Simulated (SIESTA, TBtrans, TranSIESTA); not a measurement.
**7 atomic layers of Si(001), Si-terminated, between Al(100) leads (relaxed at zero bias, lead layers held): electron transport**

Aim: how much does the transmission of 7 atomic layers of Si(001), Si-terminated, between Al(100) leads (relaxed at zero bias, lead layers held) hang on the level of theory, and what does each level cost? The current runs along the third cell vector; the first and last atoms are layers of the leads.

Main program and level: SIESTA 5.4.2, TranSIESTA 5.4.2 and TBtrans 5.4.2; PBE, numerical atomic orbitals (DZP), PseudoDojo norm-conserving files converted to PSML; other levels are named step by step, in the first sound run; inputs show where later runs differ.

## Step 1: Starting point

The cell holds 33 atoms: 26 Al and 7 Si. Cell: a = 4.040 Å, b = 4.040 Å, c = 34.708 Å, α = 90.0°, β = 90.0°, γ = 90.0°. Regions: left electrode layer, 8 atoms (8 Al); scattering region, 17 atoms (10 Al and 7 Si); right electrode layer, 8 atoms (8 Al). The structure's axis is c.

## Step 2: Relaxing the channel

The cell was put together by a script, and a conductance hangs on how the channel binds, so the channel relaxes first, in a cell of fixed length. The input lists the atoms that are held; the electrode layers are among them, since they must match the electrode run.

Contents of RELAX.fdf:

```
SystemLabel RELAX
NumberOfAtoms 33
NumberOfSpecies 2
%block ChemicalSpeciesLabel
  1 13 Al
  2 14 Si
%endblock ChemicalSpeciesLabel
LatticeConstant 1.0 Ang
%block LatticeVectors
  4.040000 0.000000 0.000000
  0.000000 4.040000 0.000000
  0.000000 0.000000 34.708367
%endblock LatticeVectors
AtomicCoordinatesFormat Ang
%block AtomicCoordinatesAndAtomicSpecies
  0.000000 0.000000 1.010000 1
  2.020000 2.020000 1.010000 1
  2.020000 0.000000 3.030000 1
  0.000000 2.020000 3.030000 1
  0.000000 0.000000 5.050000 1
  2.020000 2.020000 5.050000 1
  2.020000 0.000000 7.070000 1
  0.000000 2.020000 7.070000 1
  0.000000 0.000000 9.090000 1
  2.020000 2.020000 9.090000 1
  2.020000 0.000000 11.110000 1
  0.000000 2.020000 11.110000 1
  0.000000 0.000000 12.405994 2
  2.020000 0.000000 13.718724 2
  2.020000 2.020000 15.031454 2
  0.000000 2.020000 16.344183 2
  0.000000 0.000000 17.656913 2
  2.020000 0.000000 18.969643 2
  2.020000 2.020000 20.282373 2
  2.020000 0.000000 21.578367 1
  0.000000 2.020000 21.578367 1
  0.000000 0.000000 23.598367 1
  2.020000 2.020000 23.598367 1
  2.020000 0.000000 25.618367 1
  0.000000 2.020000 25.618367 1
  0.000000 0.000000 27.638367 1
  2.020000 2.020000 27.638367 1
  2.020000 0.000000 29.658367 1
  0.000000 2.020000 29.658367 1
  0.000000 0.000000 31.678367 1
  2.020000 2.020000 31.678367 1
  2.020000 0.000000 33.698367 1
  0.000000 2.020000 33.698367 1
%endblock AtomicCoordinatesAndAtomicSpecies
XC.Functional GGA
XC.Authors PBE
PAO.BasisSize DZP
PAO.EnergyShift 0.01 Ry
PAO.SplitNorm 0.15
Mesh.Cutoff 250 Ry
ElectronicTemperature 800 K
Spin non-polarized
MaxSCFIterations 70
SCF.MustConverge true
SCF.DM.Tolerance 0.001
SCF.H.Tolerance 0.01 eV
SCF.Mixer.Method Pulay
SCF.Mixer.Weight 0.05
SCF.Mixer.History 10
WriteMullikenPop 1
%block kgrid.MonkhorstPack
  4 0 0 0.0
  0 4 0 0.0
  0 0 1 0.0
%endblock kgrid.MonkhorstPack
Diag.ParallelOverK true
MD.TypeOfRun Broyden
MD.Steps 16
MD.MaxForceTol 0.08 eV/Ang
MD.MaxDispl 0.15 Ang
Geometry.Must.Converge false
WriteForces true
WriteMDXmol true
%block Geometry.Constraints
  atom [1 -- 8]
  atom [26 -- 33]
%endblock Geometry.Constraints
```

On the command line:

```
$ OMP_NUM_THREADS=1 mpirun -n 4 siesta RELAX.fdf > relax.out
```

The log of the run:

```text
[set-up: chosen lines alone; mixer, timer, moment and ruler lines and repeats of a warning are left out throughout]
                           *  WELCOME TO SIESTA  *
reinit: Reading from file RELAX.fdf
reinit: System Label: RELAX
%block PAO.Basis                 # Define Basis set
# WARNING: This information might be incomplete!
Al                    2                    # Species label, number of l-shells
 n=3   0   2                         # n, l, Nzeta
   6.130      4.449
   1.000      1.000
 n=3   1   2 P   1                   # n, l, Nzeta, Polarization, NzetaPol
   7.969      5.883
   1.000      1.000
Si                    2                    # Species label, number of l-shells
 n=3   0   2                         # n, l, Nzeta
   5.392      3.847
   1.000      1.000
 n=3   1   2 P   1                   # n, l, Nzeta, Polarization, NzetaPol
   6.844      4.952
   1.000      1.000
%endblock PAO.Basis
siesta: System type = bulk
initatomlists: Number of atoms, orbitals, and projectors:     33   429   594
redata: Spin configuration                          = none
redata: Mesh Cutoff                                 =   250.0000 Ry
redata: Max. number of SCF Iter                     =       70
Total number of electrons:   106.000000
siesta: k-grid: Number of k-points = 11
  [ 1 -- 8 ]
  [ 26 -- 33 ]
                        Begin Broyden opt. move =      0
Attempting to read DM from file... Failed...
InitMesh: MESH = 40 x 40 x 360 = 576000
InitMesh: Mesh cutoff (required, used) =   250.000   270.931 Ry
[...]
iscf     Eharris(eV)        E_KS(eV)     FreeEng(eV)     dDmax    Ef(eV) dHmax(eV)
   scf:    1    -2337.195845    -2433.154264    -2433.327386  1.734069 -4.667049 17.837032
   scf:    2    -2136.391635    -2351.773295    -2351.951522  0.039978 -4.555863 59.937452
   scf:    3    -2433.526716    -2439.262378    -2439.439908  0.026175 -4.623399  3.115089
   scf:    4    -2439.588961    -2439.508042    -2439.686082  0.004017 -4.620216  0.958315
   scf:    5    -2439.602624    -2439.573592    -2439.752324  0.004942 -4.614487  0.766458
   scf:    6    -2439.629914    -2439.610872    -2439.789249  0.004868 -4.615590  0.460687
   scf:    7    -2439.620054    -2439.616110    -2439.794512  0.000833 -4.615296  0.349587
   scf:    8    -2439.463245    -2439.586544    -2439.765441  0.011440 -4.610382  1.847683
   scf:    9    -2439.608454    -2439.646431    -2439.824491  0.002375 -4.616828  0.478654
   scf:   10    -2439.654763    -2439.654261    -2439.832454  0.004630 -4.615954  0.129695
   scf:   11    -2439.651394    -2439.655045    -2439.832863  0.006500 -4.618834  0.310879
   scf:   12    -2439.655897    -2439.657006    -2439.834912  0.000479 -4.617713  0.116932
[... 138 or more further cycles, with the geometry moves between them ...]
   scf:   12    -2440.691991    -2440.695726    -2440.870344  0.000148 -4.656757  0.295549
   scf:   13    -2440.698049    -2440.698040    -2440.872676  0.000229 -4.656344  0.006990
SCF Convergence by DM+H criterion
max |DM_out - DM_in|         :     0.0002285222
max |H_out - H_in|      (eV) :     0.0069898811
SCF cycle converged after 13 iterations
[...]
siesta: E_KS(eV) =            -2440.6980
[...]
Max    0.129279    constrained
[...]
Begin Broyden opt. move =     10
[...]
InitMesh: MESH = 40 x 40 x 360 = 576000
InitMesh: Mesh cutoff (required, used) =   250.000   270.931 Ry
[...]
iscf     Eharris(eV)        E_KS(eV)     FreeEng(eV)     dDmax    Ef(eV) dHmax(eV)
   scf:    1    -2432.527417    -2437.988528    -2438.162561  0.011290 -4.664310  9.782598
   scf:    2   107474.170055    34101.317735    34101.151413  1.328340 -5.747396**********
   scf:    3    -2693.100456    -2440.632197    -2440.807090  1.320958 -4.656965  1.110413
   scf:    4    -2440.694633    -2440.681026    -2440.855741  0.000970 -4.655957  0.838764
   scf:    5    -2440.646375    -2440.681107    -2440.855721  0.000977 -4.656236  0.838308
   scf:    6    -2440.697046    -2440.698642    -2440.873158  0.000816 -4.655651  0.148524
   scf:    7    -2440.699443    -2440.699152    -2440.873650  0.000110 -4.655898  0.094687
   scf:    8    -2440.699685    -2440.699512    -2440.873961  0.000179 -4.656196  0.059870
   scf:    9    -2440.699630    -2440.699594    -2440.874039  0.000124 -4.656401  0.016617
   scf:   10    -2440.699657    -2440.699631    -2440.874069  0.000125 -4.656491  0.008459
SCF Convergence by DM+H criterion
max |DM_out - DM_in|         :     0.0001250677
max |H_out - H_in|      (eV) :     0.0084589079
SCF cycle converged after 10 iterations
[...]
siesta: E_KS(eV) =            -2440.6996
[...]
Max    0.059545    constrained
[...]
outcoor: Relaxed atomic coordinates (Ang):
[...]
siesta: Final energy (eV):
siesta:  Band Struct. =    -984.652701
siesta:       Kinetic =     893.915669
siesta:       Hartree =      89.338305
siesta:         Edftu =       0.000000
siesta:       Eso     =       0.000000
siesta:    Ext. field =       0.000000
siesta:         Exch. =    -912.786866
siesta:         Corr. =    -148.523914
siesta:     Bulk bias =       0.000000
siesta:   Exch.-corr. =   -1061.310781
siesta:  Ion-electron =    -981.148510
siesta:       Ion-ion =   -1381.494315
siesta:       Ekinion =       0.000000
siesta: D3 dispersion =       0.000000
siesta:         Total =   -2440.699631
siesta:         Fermi =      -4.656491
[...]
WARNING: BASIS_ENTHALPY and BASIS_HARRIS_ENTHALPY files are deprecated. They will be removed in future releases.
[...]
Job completed
Job completed
```

The job ended after 13 min (4 MPI ranks of Arm Neoverse V2, shared host; peak memory 1.7 GiB).

Step by step:

| step | energy less that of the first step (eV) |
| --- | --- |
| 1 | 0.0000 |
| 2 | -0.4220 |
| 3 | -0.9107 |
| 4 | -0.9097 |
| 5 | -1.0119 |
| 6 | -1.0158 |
| 7 | -1.0206 |
| 8 | -1.0129 |
| 9 | -1.0336 |
| 10 | -1.0402 |

The atoms that moved most (Å):

| atom | dx | dy | dz | length |
| --- | --- | --- | --- | --- |
| Al20 | 0.000 | 0.000 | 0.232 | 0.232 |
| Al11 | 0.000 | 0.000 | -0.224 | 0.224 |
| Al23 | 0.000 | 0.000 | 0.173 | 0.173 |
| Si13 | 0.000 | 0.000 | 0.164 | 0.164 |
| Si19 | 0.000 | 0.000 | -0.156 | 0.156 |
| Al9 | 0.000 | 0.000 | -0.148 | 0.148 |
| Al21 | 0.000 | 0.000 | 0.122 | 0.122 |
| Al12 | 0.000 | 0.000 | -0.114 | 0.114 |

Final coordinates:

```cif
data_structure
_symmetry_space_group_name_H-M 'P 1'
_symmetry_Int_Tables_number 1
_cell_length_a 4.0400
_cell_length_b 4.0400
_cell_length_c 34.7084
_cell_angle_alpha 90.000
_cell_angle_beta 90.000
_cell_angle_gamma 90.000
_cell_volume 566.50
loop_
_atom_site_label
_atom_site_type_symbol
_atom_site_fract_x
_atom_site_fract_y
_atom_site_fract_z
_atom_site_occupancy
Al1 Al 0.00000 0.00000 0.02910 1
Al2 Al 0.50000 0.50000 0.02910 1
Al3 Al 0.50000 0.00000 0.08730 1
Al4 Al 0.00000 0.50000 0.08730 1
Al5 Al 0.00000 0.00000 0.14550 1
Al6 Al 0.50000 0.50000 0.14550 1
Al7 Al 0.50000 0.00000 0.20370 1
Al8 Al 0.00000 0.50000 0.20370 1
Al9 Al 0.00000 0.00000 0.25762 1
Al10 Al 0.50000 0.50000 0.26021 1
Al11 Al 0.50000 0.00000 0.31366 1
Al12 Al 0.00000 0.50000 0.31682 1
Si13 Si 0.00000 0.00000 0.36215 1
Si14 Si 0.50000 0.00000 0.39851 1
Si15 Si 0.50000 0.50000 0.43461 1
Si16 Si 0.00000 0.50000 0.47094 1
Si17 Si 0.00000 0.00000 0.50728 1
Si18 Si 0.50000 0.00000 0.54343 1
Si19 Si 0.50000 0.50000 0.57988 1
Al20 Al 0.50000 0.00000 0.62839 1
Al21 Al 0.00000 0.50000 0.62523 1
Al22 Al 0.00000 0.00000 0.68212 1
Al23 Al 0.50000 0.50000 0.68488 1
Al24 Al 0.50000 0.00000 0.73930 1
Al25 Al 0.00000 0.50000 0.73998 1
Al26 Al 0.00000 0.00000 0.79630 1
Al27 Al 0.50000 0.50000 0.79630 1
Al28 Al 0.50000 0.00000 0.85450 1
Al29 Al 0.00000 0.50000 0.85450 1
Al30 Al 0.00000 0.00000 0.91270 1
Al31 Al 0.50000 0.50000 0.91270 1
Al32 Al 0.50000 0.00000 0.97090 1
Al33 Al 0.00000 0.50000 0.97090 1
```

This step gave:

| Item | Value |
| --- | --- |
| free energy | -2440.8741 eV |
| Fermi energy | -4.656 eV |
| orbitals | 429 |
| largest force component on a free atom | 0.05955 eV/Å |
| geometry steps | 11 |

The path lists 10 of the run's 11 geometries; the energy of the last one is missing from the table. From the first geometry to the last the energy changes by -1.04 eV.

## Step 3: One principal layer of the lead

This step: PBE, numerical atomic orbitals (DZP), PseudoDojo norm-conserving files converted to PSML; periodic bulk run (SIESTA 5.4.2).

System of this step: principal layer of the lead. The structure is cubic, space group Fm-3m (No. 225). The conventional cell has a = 4.040 Å, b = 4.040 Å, c = 4.040 Å, α = 90.00°, β = 90.00°, γ = 90.00°. Nearest to Al lie 12 Al at 2.86 Å.

The half-infinite leads enter through self-energies, which come from the Hamiltonian of one bulk principal layer. This run also gives the lead's Fermi level, to which the junction is matched.

Contents of ELEC.fdf:

```
SystemLabel ELEC
NumberOfAtoms 8
NumberOfSpecies 2
%block ChemicalSpeciesLabel
  1 13 Al
  2 14 Si
%endblock ChemicalSpeciesLabel
LatticeConstant 1.0 Ang
%block LatticeVectors
  4.040000 0.000000 0.000000
  0.000000 4.040000 0.000000
  0.000000 0.000000 8.080000
%endblock LatticeVectors
AtomicCoordinatesFormat Ang
%block AtomicCoordinatesAndAtomicSpecies
  0.000000 0.000000 1.010000 1
  2.020000 2.020000 1.010000 1
  2.020000 0.000000 3.030000 1
  0.000000 2.020000 3.030000 1
  0.000000 0.000000 5.050000 1
  2.020000 2.020000 5.050000 1
  2.020000 0.000000 7.070000 1
  0.000000 2.020000 7.070000 1
%endblock AtomicCoordinatesAndAtomicSpecies
XC.Functional GGA
XC.Authors PBE
PAO.BasisSize DZP
PAO.EnergyShift 0.01 Ry
PAO.SplitNorm 0.15
Mesh.Cutoff 250 Ry
ElectronicTemperature 300 K
Spin non-polarized
MaxSCFIterations 200
SCF.MustConverge true
SCF.DM.Tolerance 0.0001
SCF.H.Tolerance 0.001 eV
SCF.Mixer.Method Pulay
SCF.Mixer.Weight 0.05
SCF.Mixer.History 10
WriteMullikenPop 1
%block kgrid.MonkhorstPack
  6 0 0 0.0
  0 6 0 0.0
  0 0 12 0.0
%endblock kgrid.MonkhorstPack
Diag.ParallelOverK true
TS.HS.Save true
TS.DE.Save true
```

On the command line:

```
$ OMP_NUM_THREADS=1 mpirun -n 4 siesta ELEC.fdf > dzp.lead.out
```

The log of the run:

```text
[set-up: chosen lines alone; mixer, timer, moment and ruler lines and repeats of a warning are left out throughout]
                           *  WELCOME TO SIESTA  *
reinit: Reading from file ELEC.fdf
reinit: System Label: ELEC
%block PAO.Basis                 # Define Basis set
# WARNING: This information might be incomplete!
Al                    2                    # Species label, number of l-shells
 n=3   0   2                         # n, l, Nzeta
   6.130      4.449
   1.000      1.000
 n=3   1   2 P   1                   # n, l, Nzeta, Polarization, NzetaPol
   7.969      5.883
   1.000      1.000
Si                    2                    # Species label, number of l-shells
 n=3   0   2                         # n, l, Nzeta
   5.392      3.847
   1.000      1.000
 n=3   1   2 P   1                   # n, l, Nzeta, Polarization, NzetaPol
   6.844      4.952
   1.000      1.000
%endblock PAO.Basis
siesta: System type = bulk
initatomlists: Number of atoms, orbitals, and projectors:      8   104   144
redata: Spin configuration                          = none
redata: Mesh Cutoff                                 =   250.0000 Ry
redata: Max. number of SCF Iter                     =      200
Total number of electrons:    24.000000
siesta: k-grid: Number of k-points = 240
Attempting to read DM from file... Failed...
InitMesh: MESH = 40 x 40 x 80 = 128000
InitMesh: Mesh cutoff (required, used) =   250.000   270.931 Ry
[...]
iscf     Eharris(eV)        E_KS(eV)     FreeEng(eV)     dDmax    Ef(eV) dHmax(eV)
   scf:    1     -481.147453     -503.927967     -503.934784  1.649032 -4.636095  0.067310
   scf:    2     -503.929776     -503.928872     -503.935675  0.001825 -4.638046  0.063763
   scf:    3     -503.944680     -503.936961     -503.943513  0.031350 -4.674438  0.000718
   scf:    4     -503.936961     -503.936961     -503.943513  0.000088 -4.674454  0.000393
SCF Convergence by DM+H criterion
max |DM_out - DM_in|         :     0.0000877021
max |H_out - H_in|      (eV) :     0.0003925627
SCF cycle converged after 4 iterations
[...]
siesta: E_KS(eV) =             -503.9370
[...]
Max    0.000000    constrained
[...]
siesta: Final energy (eV):
siesta:  Band Struct. =    -218.886643
siesta:       Kinetic =     184.733382
siesta:       Hartree =       0.758934
siesta:         Edftu =       0.000000
siesta:       Eso     =       0.000000
siesta:    Ext. field =       0.000000
siesta:         Exch. =    -201.165648
siesta:         Corr. =     -34.619771
siesta:     Bulk bias =       0.000000
siesta:   Exch.-corr. =    -235.785420
siesta:  Ion-electron =    -168.999287
siesta:       Ion-ion =    -284.644571
siesta:       Ekinion =       0.000000
siesta: D3 dispersion =       0.000000
siesta:         Total =    -503.936961
siesta:         Fermi =      -4.674454
[...]
WARNING: BASIS_ENTHALPY and BASIS_HARRIS_ENTHALPY files are deprecated. They will be removed in future releases.
[...]
Mulliken Atomic Populations:
Atom #   charge [q] valence [e]  Species
     1     0.000000    3.000000  Al
     2     0.000000    3.000000  Al
     3     0.000000    3.000000  Al
     4    -0.000000    3.000000  Al
     5     0.000000    3.000000  Al
     6    -0.000000    3.000000  Al
     7    -0.000000    3.000000  Al
     8    -0.000000    3.000000  Al
--------------------
 Total     0.000000
[...]
Job completed
Job completed
```

Run time: 12 s. Hardware: 4 MPI ranks; peak memory 0.86 GiB.

Numbers from this step:

| Property | Result |
| --- | --- |
| free energy | -503.9435 eV |
| Fermi energy | -4.674 eV |
| orbitals | 104 |
| largest coupling past the next principal layer | 0 eV |

SIESTA lists orbital radii in bohr. The longest on the lead's atoms, 7.97 bohr, is 4.22 Å, so two such orbitals overlap up to 8.43 Å; the nearest atoms of layers two apart are 10.30 Å apart. The projectors of the pseudopotentials let the Hamiltonian reach a little farther than the overlap.

A principal layer may touch only the next one. The stored Hamiltonian has no element past the next layer.

(Continued in part 2 of 4.)

[Logs are printed without paths, hosts, clocks, repeated set-up lines and the standing remarks that a program may print on its own settings, such as how far it seeks lower states.]

[Hosts, paths, dates, database ids (printed as entryN), source tags and the programs' standing remarks are cut or masked in the printed files.]

[The hand estimate by Mott's formula is printed only where it lies within 25 % of the full integral.]
